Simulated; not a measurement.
# Photoemission of C(111) with Li, part 3 of 4

Wanted: the XPS lines and the band structure of C(111) with Li.

DFT, PBE, plane-wave PAW, scalar-relativistic; PAW set soft_1.

So far, gap on the k-mesh (eV): step 2 (relaxing the atoms) 0.404.

### Step 3. Layer-resolved bands, DOS and potential (continued)

From the valence-band maximum. Table of planar mean, electrostatic potential by z:

| z (Å) | planar mean, electrostatic potential (eV) |
| --- | --- |
| 0.0 | 3.49 |
| 0.5 | 3.18 |
| 1.0 | 2.87 |
| 1.5 | 2.79 |
| 2.0 | 2.79 |
| 2.5 | 2.79 |
| 3.0 | 2.79 |
| 3.5 | 2.79 |
| 4.0 | 2.79 |
| 4.5 | 2.79 |
| 5.0 | 2.78 |
| 5.5 | 2.73 |
| 6.0 | 2.53 |
| 6.5 | 1.58 |
| 7.0 | -1.62 |
| 7.5 | -2.44 |
| 8.0 | -14.4 |
| 8.5 | -18.9 |
| 9.0 | -8.22 |
| 9.5 | -2.31 |
| 10.0 | -13.3 |
| 10.5 | -19.7 |
| 11.0 | -9.10 |
| 11.5 | -0.728 |
| 12.0 | -10.2 |
| 12.5 | -20.7 |
| 13.0 | -8.99 |
| 13.5 | 2.07 |
| 14.0 | 1.32 |
| 14.5 | -5.60 |
| 15.0 | -7.45 |
| 15.5 | -1.11 |
| 16.0 | 1.96 |
| 16.5 | 3.33 |
| 17.0 | 3.86 |
| 17.5 | 4.05 |
| 18.0 | 4.11 |
| 18.5 | 4.13 |
| 19.0 | 4.14 |
| 19.5 | 4.14 |
| 20.0 | 4.14 |
| 20.5 | 4.14 |
| 21.0 | 3.95 |
| 21.5 | 3.63 |

The intensity has structure finer than the step of the table below, so its rows give means over 1 eV, whole bins alone (the curve runs from -22.7 to 1.41 eV). Peaks (eV: height): C K -7.6: 64.5, -6.2: 77.1, -4.0: 99.8, -0.1: 56.2; C K, E along x -11.4: 34.1, -7.7: 58.7, -5.2: 83.3, -4.1: 80.9; C K, E along y -11.4: 34.1, -7.7: 58.7, -5.2: 83.3, -4.1: 80.9; C K, E along z -7.6: 77.1, -6.0: 89.4, -4.0: 138, -0.1: 154.

Shapes are the site's partial DOS without matrix elements, which overweights lines from ligand s bands. Table of intensity by emission energy less the core level's binding energy, zero at the valence-band maximum; means over each step; values in % of the unpolarised maximum:

| emission energy less the core level's binding energy (eV) | C K | C K, E along x | C K, E along y | C K, E along z |
| --- | --- | --- | --- | --- |
| -22 | 0.514 | 0.530 | 0.530 | 0.482 |
| -21 | 1.37 | 1.33 | 1.33 | 1.43 |
| -20 | 3.21 | 3.49 | 3.49 | 2.66 |
| -19 | 5.66 | 5.95 | 5.95 | 5.08 |
| -18 | 7.98 | 8.75 | 8.75 | 6.43 |
| -17 | 10.2 | 11.1 | 11.1 | 8.24 |
| -16 | 13.1 | 14.5 | 14.5 | 10.3 |
| -15 | 14.5 | 16.7 | 16.7 | 9.87 |
| -14 | 13.6 | 16.1 | 16.1 | 8.71 |
| -13 | 14.7 | 17.9 | 17.9 | 8.11 |
| -12 | 23.5 | 26.6 | 26.6 | 17.2 |
| -11 | 32.8 | 31.5 | 31.5 | 35.6 |
| -10 | 25.6 | 25.5 | 25.5 | 26.0 |
| -9 | 27.7 | 31.9 | 31.9 | 19.1 |
| -8 | 54.3 | 52.0 | 52.0 | 58.7 |
| -7 | 55.9 | 53.1 | 53.1 | 61.4 |
| -6 | 73.5 | 70.4 | 70.4 | 79.6 |
| -5 | 68.2 | 76.1 | 76.1 | 52.4 |
| -4 | 87.4 | 75.2 | 75.2 | 112 |
| -3 | 47.5 | 58.1 | 58.1 | 26.3 |
| -2 | 22.4 | 31.6 | 31.6 | 4.10 |
| -1 | 14.9 | 15.3 | 15.3 | 14.2 |
| 0 | 36.1 | 5.60 | 5.60 | 97.0 |

Window up to 6.4 eV. Shell moments, by row:

| element | shell | occupied states an atom | centre of occupied part (eV) | rms width of occupied part (eV) | centre up to the window's top (eV) | rms width up to the window's top (eV) |
| --- | --- | --- | --- | --- | --- | --- |
| Li | 2s | 0.7239 | -1.458 | 3.171 | 0.4395 | 3.178 |
| C | 2s | 0.9628 | -13.21 | 4.562 | -11.28 | 7.087 |
| C | 2p | 3.077 | -7.08 | 4.412 | -6.047 | 5.353 |
| H | 1s | 0.8483 | -8.046 | 3.999 | -3.909 | 6.739 |
| Li | 2p* | 0.1463 | -3.899 | 4.122 | 4.333 | 2.273 |

Broadened DOS, unweighted empty DOS against E, zero at the valence-band maximum; read off at these points:

| E (eV) | broadened DOS, unweighted empty DOS (states/eV/cell) |
| --- | --- |
| -0.94 | 0 |
| -0.74 | 0 |
| -0.54 | 6.5e-5 |
| -0.34 | 0.00178 |
| -0.24 | 0.00712 |
| -0.04 | 0.0713 |
| 0.16 | 0.401 |
| 0.36 | 1.33 |
| 0.56 | 2.73 |
| 0.76 | 3.75 |
| 0.86 | 3.91 |
| 1.06 | 3.69 |
| 1.26 | 3.35 |
| 1.46 | 3.56 |
| 1.66 | 3.81 |
| 1.86 | 3.76 |
| 1.96 | 3.79 |
| 2.16 | 3.74 |
| 2.36 | 3.16 |
| 2.56 | 2.46 |
| 2.76 | 2.20 |
| 2.96 | 2.42 |
| 3.06 | 2.53 |
| 3.26 | 2.34 |
| 3.46 | 1.97 |
| 3.66 | 2.16 |
| 3.86 | 3.26 |
| 4.06 | 4.40 |
| 4.16 | 4.54 |
| 4.36 | 4.12 |
| 4.56 | 4.00 |
| 4.76 | 5.00 |
| 4.96 | 6.42 |
| 5.16 | 7.36 |
| 5.26 | 7.88 |
| 5.46 | 9.38 |
| 5.66 | 11.1 |
| 5.86 | 12.3 |

Recipe: projected DOS times atomic cross section and asymmetry factor (linear light, 0° from the polarisation), occupied states only, Fermi edge at 77 K, a Lorentzian width of 0.2 eV growing by 0.03 eV per eV of binding energy, and a resolution of 0.1 eV. Each atom is damped by exp[−depth/(λ cos θ)], θ = 60° from the normal, λ from the universal curve. Curves are cut 10 eV under the photon energy, above any shell that the free atom's threshold puts out of reach, or at the lower edge of the window: 11.2 eV at 21.2 eV, 22.7 eV at 40.8 eV, 22.7 eV at 400 eV, 22.7 eV at 1486.7 eV and 22.7 eV at 8047.8 eV. A star in tables and legends marks shells that hold the states left over by the projection (0.6 % of the filled ones), a stand-in for orbitals that the files don't project on. Matrix elements of the solid and inelastic losses aren't modelled, nor non-dipole terms, which matter above 3 keV.

How the area divides among the shells (%):

| shell | 21.2 eV | 40.8 eV | 400 eV | 1486.7 eV | 8047.8 eV |
| --- | --- | --- | --- | --- | --- |
| Li 2s | 2.2 | 3.3 | 1.3 | 0.6 | 0.4 |
| C 2s | 3.1 | 19.2 | 81.3 | 95.0 | 98.9 |
| C 2p | 92.5 | 77.1 | 17.2 | 4.2 | 0.7 |
| H 1s | 2.2 | 0.4 | 0.2 | 0.1 | 0.1 |

Regions along c: top from 12.5 to 18.8 Å, middle from 9.2 to 12.5 Å, bottom from 3.0 to 9.2 Å. The top region's edge passes close to a layer, so the weights are only a guide.

States with weight above 0.08 nearest the zero at K of the zone, within the window kept, -7.8 to 2.8 eV (levels that the program groups as degenerate share a row):

| E (eV) | weight, total | weight, top | weight, middle | weight, bottom |
| --- | --- | --- | --- | --- |
| -5.78 | 1.00 | 0.01 | 0.13 | 0.86 |
| -5.47 | 1.00 | 0.06 | 0.56 | 0.39 |
| -4.61 | 1.00 | 0.27 | 0.68 | 0.05 |
| -0.05 | 1.00 | 0.69 | 0.30 | 0.01 |

States with weight above 0.08 nearest the zero at Γ of the zone, within the window kept, -7.8 to 2.8 eV (levels that the program groups as degenerate share a row):

| E (eV) | weight, total | weight, top | weight, middle | weight, bottom |
| --- | --- | --- | --- | --- |
| -4.24 | 1.00 | 0.21 | 0.38 | 0.41 |
| -2.52 | 2.00 | 0.07 | 1.29 | 0.64 |
| -1.48 | 2.00 | 0.42 | 0.69 | 0.89 |
| -1.47 | 1.00 | 0.91 | 0.06 | 0.04 |
| -0.61 | 2.00 | 0.43 | 1.13 | 0.44 |
| 0.40 | 1.00 | 0.45 | 0.35 | 0.20 |
| 2.13 | 1.00 | 0.05 | 0.06 | 0.78 |

States with weight above 0.08 nearest the zero at M of the zone, within the window kept, -7.8 to 2.8 eV (levels that the program groups as degenerate share a row):

| E (eV) | weight, total | weight, top | weight, middle | weight, bottom |
| --- | --- | --- | --- | --- |
| -7.21 | 1.00 | 0.03 | 0.33 | 0.64 |
| -6.22 | 1.00 | 0.18 | 0.47 | 0.34 |
| -5.92 | 1.00 | 0.05 | 0.65 | 0.31 |
| -4.66 | 1.00 | 0.23 | 0.32 | 0.45 |
| -4.17 | 1.00 | 0.15 | 0.49 | 0.35 |
| -3.54 | 1.00 | 0.20 | 0.58 | 0.23 |
| -0.05 | 1.00 | 0.64 | 0.34 | 0.02 |
| 1.85 | 1.00 | 0.95 | 0.05 | 0.00 |

The largest force component on a free atom is 0.012 eV/Å, so the atoms are at rest for these settings too.

### Step 4. Z+1 stand-in on atom 5

System of this step: Li4H4C23N. The cell holds 32 atoms: 4 Li, 1 N, 23 C and 4 H. Cell: a = 5.044 Å, b = 5.044 Å, c = 21.734 Å, α = 90.0°, β = 90.0°, γ = 60.0°. It derives from C. Regions: ad, 4 atoms (4 Li); L1, 4 atoms (1 N and 3 C); L2, 4 atoms (4 C); L3, 4 atoms (4 C); mid, 4 atoms (4 C); rest, 12 atoms (8 C and 4 H). Vacuum lies along c.

An atom with a screened core hole acts much like the next element, so total energies with that element on different sites give core-level shifts.

Contents of input.yaml:

```yaml
crystal:
  lattice:
    - [5.044499777, 0.0, 0.0]
    - [2.5222498885, 4.3686649563, 0.0]
    - [0.0, 0.0, 21.7336689229]
  atoms:
    - { symbol: Li, position: [0.0, 0.0, 0.681311385] }
    - { symbol: Li, position: [0.5, 0.0, 0.681311385] }
    - { symbol: Li, position: [0.0, 0.5, 0.681311385] }
    - { symbol: Li, position: [0.5, 0.5, 0.681311385] }
    - { symbol: "N", position: [0.0, 0.0, 0.5838945641] }
    - { symbol: C, position: [0.5, 0.0, 0.5838945641] }
    - { symbol: C, position: [0.0, 0.5, 0.5838945641] }
    - { symbol: C, position: [0.5, 0.5, 0.5838945641] }
    - { symbol: C, position: [0.8333333333, 0.3333333333, 0.5661778101] }
    - { symbol: C, position: [0.3333333333, 0.3333333333, 0.5661778101] }
    - { symbol: C, position: [0.8333333333, 0.8333333333, 0.5661778101] }
    - { symbol: C, position: [0.3333333333, 0.8333333333, 0.5661778101] }
    - { symbol: C, position: [0.8333333333, 0.3333333333, 0.4909588745] }
    - { symbol: C, position: [0.3333333333, 0.3333333333, 0.4909588745] }
    - { symbol: C, position: [0.8333333333, 0.8333333333, 0.4909588745] }
    - { symbol: C, position: [0.3333333333, 0.8333333333, 0.4909588745] }
    - { symbol: C, position: [0.1666666667, 0.1666666667, 0.4684545827] }
    - { symbol: C, position: [0.6666666667, 0.1666666667, 0.4684545827] }
    - { symbol: C, position: [0.1666666667, 0.6666666667, 0.4684545827] }
    - { symbol: C, position: [0.6666666667, 0.6666666667, 0.4684545827] }
    - { symbol: C, position: [0.1666666667, 0.1666666667, 0.396842895] }
    - { symbol: C, position: [0.6666666667, 0.1666666667, 0.396842895] }
    - { symbol: C, position: [0.1666666667, 0.6666666667, 0.396842895] }
    - { symbol: C, position: [0.6666666667, 0.6666666667, 0.396842895] }
    - { symbol: C, position: [0.0, 0.0, 0.373153747] }
    - { symbol: C, position: [0.5, 0.0, 0.373153747] }
    - { symbol: C, position: [0.0, 0.5, 0.373153747] }
    - { symbol: C, position: [0.5, 0.5, 0.373153747] }
    - { symbol: H, position: [0.0, 0.0, 0.322080916] }
    - { symbol: H, position: [0.5, 0.0, 0.322080916] }
    - { symbol: H, position: [0.0, 0.5, 0.322080916] }
    - { symbol: H, position: [0.5, 0.5, 0.322080916] }
kpoints:
  mp_grid: { grid: [6, 6, 1] }
scf:
  occupations: { method: fermi_dirac, width: 0.02 }
  n_extra_bands: 25
hamiltonian:
  xc: pbe
  pseudopotentials: { kind: paw, paw: { folder: soft_1 } }
output:
  forces: true
  write_potential: true
  volumetric_format: []
efield:
  axis: 3
  dipole_correction: true
```

Launch:

```
dft run input.yaml --threads 4 --pin off --max-ram 11264MiB --backend cpu --events-out ev --progress --plain --runs-dir out
```

Numbers of over 12 decimals in the logs are rounded to 6 here.

Output:

```text
[...]
Crystal: 32 atoms, lattice volume = 478.961 Å³
Basis set: ecut = 420 eV, 9439 PW (Γ), exchange–correlation on 72×72×300 points (8 copies of the dense FFT grid, shifted against one another)
Bands: 82, of which v1, the nominal top of the filled ones, is band 57 counted from 1 (56 counted from 0)
Symmetry: 6 space group operations
[...]
k-points: 7 of 36 (time reversal used)
[...]
SCF iter   1: F=—  HF=-7041.830954 eV  |F-HF|=—  |Δ(HF+E_count)|=         —  Δρ=8.49e-2  dr2=4.61e1  ethr=3.10e-3  p=0.000 e·Å  D=7.86e-7 V/Å  ΔV_dip=-0.00 eV  dr2_dipole=1.56e0  V_vac-E_F(+/−)=7.38/7.38 eV  ⟨swp⟩=13.9  Hψ=3972  notcnv=0  defer=61
[...]
SCF iter  17: F=-7029.596268 eV  HF=-7029.596268 eV  |F-HF|=3.75e-8  |Δ(HF+E_count)|=   5.34e-8  Δρ=2.56e-6  dr2=8.26e-8  ethr=8.85e-11  p=-0.137 e·Å  D=-5.19e-2 V/Å  ΔV_dip=1.13 eV  dr2_dipole=9.00e-9  V_vac-E_F(+/−)=4.09/2.97 eV  ⟨swp⟩=35.7  Hψ=7073  notcnv=0
[...]
SCF 1 converged in 17 iterations: F = -7029.596268 eV  dr2 = 8.26e-8
[...]
WARN: The input density's exchange-correlation potential varies sharply where the density is thin. Do not read a vacuum level from v_tot or v_xc, or from such a field of the output density. On a cell that repeats whose density bears no net charge and no dipole along the vacuum's axis use v_es (v_loc + v_h of the components); under efield.dipole_correction with no amplitude use v_es + v_field, which holds any external [...]
SCF converged after 17 iterations
Free energy (F): -7029.596268 eV
[...]
Internal energy: -7029.582863 eV  (E = F + TS)
E sigma→0 (E₀):  -7029.589565 eV
Entropy (-TS):   -0.013406 eV (-0.419 meV/atom)
Fermi energy:    2.316678 eV
Dipole field:    D = -0.051968 V/Å  (p = -0.137554 e·Å, saw-weighted, corrected)
Work function:   Φ+ = 4.0939 eV   Φ− = 2.9647 eV
[...]
--- Forces (eV/Å), atoms counted from 1 ---
  atom   1  Li    -0.00000000     0.00000000    -0.62563361
  atom   2  Li     0.00000000     0.03014049     0.30703609
  atom   3  Li     0.02610243    -0.01507025     0.30703609
  atom   4  Li    -0.02610243    -0.01507025     0.30703609
  atom   5  N      0.00000000     0.00000000     1.80360194
  atom   6  C      0.00000000     0.54345302     1.39373660
  atom   7  C      0.47064412    -0.27172651     1.39373660
  atom   8  C     -0.47064412    -0.27172651     1.39373660
  atom   9  C     -0.00000000     0.06136428    -1.94295571
  atom  10  C     -0.00000000    -0.00000000    -1.07362461
  atom  11  C     -0.05314303    -0.03068214    -1.94295571
  atom  12  C      0.05314303    -0.03068214    -1.94295571
  atom  13  C      0.00000000    -0.13915371     0.51916526
  atom  14  C     -0.00000000     0.00000000     0.20783855
  atom  15  C      0.12051065     0.06957685     0.51916526
  atom  16  C     -0.12051065     0.06957685     0.51916526
  atom  17  C      0.02457870     0.01419052    -0.26462517
  atom  18  C     -0.02457870     0.01419052    -0.26462517
  atom  19  C     -0.00000000    -0.02838103    -0.26462517
  atom  20  C      0.00000000    -0.00000000    -0.14984357
  atom  21  C      0.00609837     0.00352089    -1.01426302
  atom  22  C     -0.00609837     0.00352089    -1.01426302
  atom  23  C     -0.00000000    -0.00704179    -1.01426302
  atom  24  C     -0.00000000     0.00000000    -0.95981767
  atom  25  C      0.00000000    -0.00000000     0.84510422
  atom  26  C      0.00000000     0.00820875     0.86231192
  atom  27  C      0.00710898    -0.00410437     0.86231192
  atom  28  C     -0.00710898    -0.00410437     0.86231192
  atom  29  H      0.00000000     0.00000000     0.08890425
  atom  30  H      0.00000000    -0.00538132     0.09412885
  atom  31  H     -0.00466036     0.00269066     0.09412885
  atom  32  H      0.00466036     0.00269066     0.09412885
  max |Σ_I F_I| component: 1.34e-4 eV/Å
--- Band table (eV; the first three rows and the last of 7) ---
  k-point 0: bands = [... 53 lower, 1.2689, 1.4774, 1.4774, 2.1260, 3.4449, 3.4449, 3.4836, 4.4415, ... 21 higher]
  k-point 1: bands = [... 53 lower, 1.0085, 1.4487, 1.4958, 2.2025, 3.2573, 3.5427, 3.5588, 4.5990, ... 21 higher]
  k-point 2: bands = [... 53 lower, 0.7718, 1.3628, 1.5174, 2.2948, 2.8224, 3.7040, 3.7449, 5.0628, ... 21 higher]
  k-point 6: bands = [... 53 lower, 1.3055, 1.3703, 1.4536, 2.4241, 2.7305, 2.8104, 5.7561, 5.9424, ... 21 higher]
```

The job ended after 19 s (4 threads of Arm Neoverse V1, shared host; peak memory 1.1 GiB).

This run has no spin polarisation although its electron count is odd.

Numbers from this step:

```
free energy             : -7029.5963 eV
energy at zero smearing : -7029.5896 eV
smearing term TS        : 0.01341 eV
Fermi energy            : 2.317 eV
symmetry operations     : 6
```

### Step 5. Z+1 stand-in on atom 8

System of this step: Li4H4C23N. The cell holds 32 atoms: 4 Li, 23 C, 1 N and 4 H. Its edges and angles: a = 5.044 Å, b = 5.044 Å, c = 21.734 Å, α = 90.0°, β = 90.0°, γ = 60.0°. It derives from C. Regions: ad, 4 atoms (4 Li); L1, 4 atoms (3 C and 1 N); L2, 4 atoms (4 C); L3, 4 atoms (4 C); mid, 4 atoms (4 C); rest, 12 atoms (8 C and 4 H). Vacuum lies along c.

The same swap on atom 8.

input.yaml: that of step 4 with these lines changed.

```diff
@@ -10,6 +10,6 @@
     - { symbol: Li, position: [0.5, 0.5, 0.681311385] }
-    - { symbol: "N", position: [0.0, 0.0, 0.5838945641] }
+    - { symbol: C, position: [0.0, 0.0, 0.5838945641] }
     - { symbol: C, position: [0.5, 0.0, 0.5838945641] }
     - { symbol: C, position: [0.0, 0.5, 0.5838945641] }
-    - { symbol: C, position: [0.5, 0.5, 0.5838945641] }
+    - { symbol: "N", position: [0.5, 0.5, 0.5838945641] }
     - { symbol: C, position: [0.8333333333, 0.3333333333, 0.5661778101] }
```

Output:

```text
[...]
Crystal: 32 atoms, lattice volume = 478.961 Å³
Basis set: ecut = 420 eV, 9439 PW (Γ), exchange–correlation on 72×72×300 points (8 copies of the dense FFT grid, shifted against one another)
Bands: 82, of which v1, the nominal top of the filled ones, is band 57 counted from 1 (56 counted from 0)
Symmetry: 6 space group operations
[...]
k-point 0: bands = [... 53 lower, 1.2689, 1.4777, 1.4777, 2.1261, 3.4451, 3.4451, 3.4838, 4.4414, ... 21 higher]
  k-point 1: bands = [... 53 lower, 1.0084, 1.4489, 1.4960, 2.2026, 3.2575, 3.5429, 3.5590, 4.5989, ... 21 higher]
  k-point 2: bands = [... 53 lower, 0.7719, 1.3630, 1.5177, 2.2949, 2.8225, 3.7042, 3.7451, 5.0627, ... 21 higher]
  k-point 6: bands = [... 53 lower, 1.3056, 1.3705, 1.4538, 2.4243, 2.7307, 2.8105, 5.7563, 5.9425, ... 21 higher]
[key lines of the parts left out:]
SCF converged after 17 iterations
Free energy (F): -7029.596268 eV
Fermi energy:    2.316814 eV
Dipole field:    D = -0.051814 V/Å  (p = -0.137147 e·Å, saw-weighted, corrected)
Work function:   Φ+ = 4.0921 eV   Φ− = 2.9663 eV
```

The job ended after 19 s (4 threads; peak memory 1.1 GiB; 73 s of CPU time).

This step gave:

- smearing term TS: 0.01340 eV

### Step 6. Z+1 stand-in on atom 9

System of this step: Li4H4C23N. The cell holds 32 atoms: 4 Li, 23 C, 1 N and 4 H. Cell: a = 5.044 Å, b = 5.044 Å, c = 21.734 Å, α = 90.0°, β = 90.0°, γ = 60.0°. It derives from C. Regions: ad, 4 atoms (4 Li); L1, 4 atoms (4 C); L2, 4 atoms (1 N and 3 C); L3, 4 atoms (4 C); mid, 4 atoms (4 C); rest, 12 atoms (8 C and 4 H). Vacuum lies along c.

The same swap on atom 9.

input.yaml: that of step 5 with these lines changed.

```diff
@@ -13,4 +13,4 @@
     - { symbol: C, position: [0.0, 0.5, 0.5838945641] }
-    - { symbol: "N", position: [0.5, 0.5, 0.5838945641] }
-    - { symbol: C, position: [0.8333333333, 0.3333333333, 0.5661778101] }
+    - { symbol: C, position: [0.5, 0.5, 0.5838945641] }
+    - { symbol: "N", position: [0.8333333333, 0.3333333333, 0.5661778101] }
     - { symbol: C, position: [0.3333333333, 0.3333333333, 0.5661778101] }
```

Output:

```text
[...]
Crystal: 32 atoms, lattice volume = 478.961 Å³
Basis set: ecut = 420 eV, 9439 PW (Γ), exchange–correlation on 72×72×300 points (8 copies of the dense FFT grid, shifted against one another)
Bands: 82, of which v1, the nominal top of the filled ones, is band 57 counted from 1 (56 counted from 0)
Symmetry: 6 space group operations
[...]
k-point 0: bands = [... 53 lower, 1.4614, 1.4614, 1.5697, 2.2106, 3.5497, 3.7127, 3.7127, 4.3089, ... 21 higher]
  k-point 1: bands = [... 53 lower, 1.4020, 1.4877, 1.6170, 2.2896, 3.4854, 3.7236, 3.8001, 4.4638, ... 21 higher]
  k-point 2: bands = [... 53 lower, 1.3308, 1.5275, 1.6393, 2.4230, 3.0612, 3.9271, 3.9804, 4.9267, ... 21 higher]
  k-point 6: bands = [... 53 lower, 1.4619, 1.5673, 1.6158, 2.7888, 2.8686, 2.9546, 5.9505, 6.0748, ... 21 higher]
[key lines of the parts left out:]
SCF converged after 17 iterations
Free energy (F): -7027.855545 eV
Fermi energy:    2.461569 eV
Dipole field:    D = -0.062453 V/Å  (p = -0.165306 e·Å, saw-weighted, corrected)
Work function:   Φ+ = 4.0741 eV   Φ− = 2.7171 eV
```

Wall time 20 s (4 threads); peak memory 1.1 GiB.

This step gave:

```
free energy             : -7027.8555 eV
energy at zero smearing : -7027.8533 eV
smearing term TS        : 0.004577 eV
Fermi energy            : 2.462 eV
```

[end of part 3 of 4]

[Logs are printed without paths, hosts, clocks, repeated set-up lines and the standing remarks that a program may print on its own settings, such as how far it seeks lower states.]

[Hosts, paths, dates, database ids (printed as entryN), source tags and the programs' standing remarks are cut or masked in the printed files.]

[Maps of the electrostatic potential energy from the program leave out the sawtooth potential of an applied field or a dipole correction, so their vacuum need not be flat; work functions include it.]
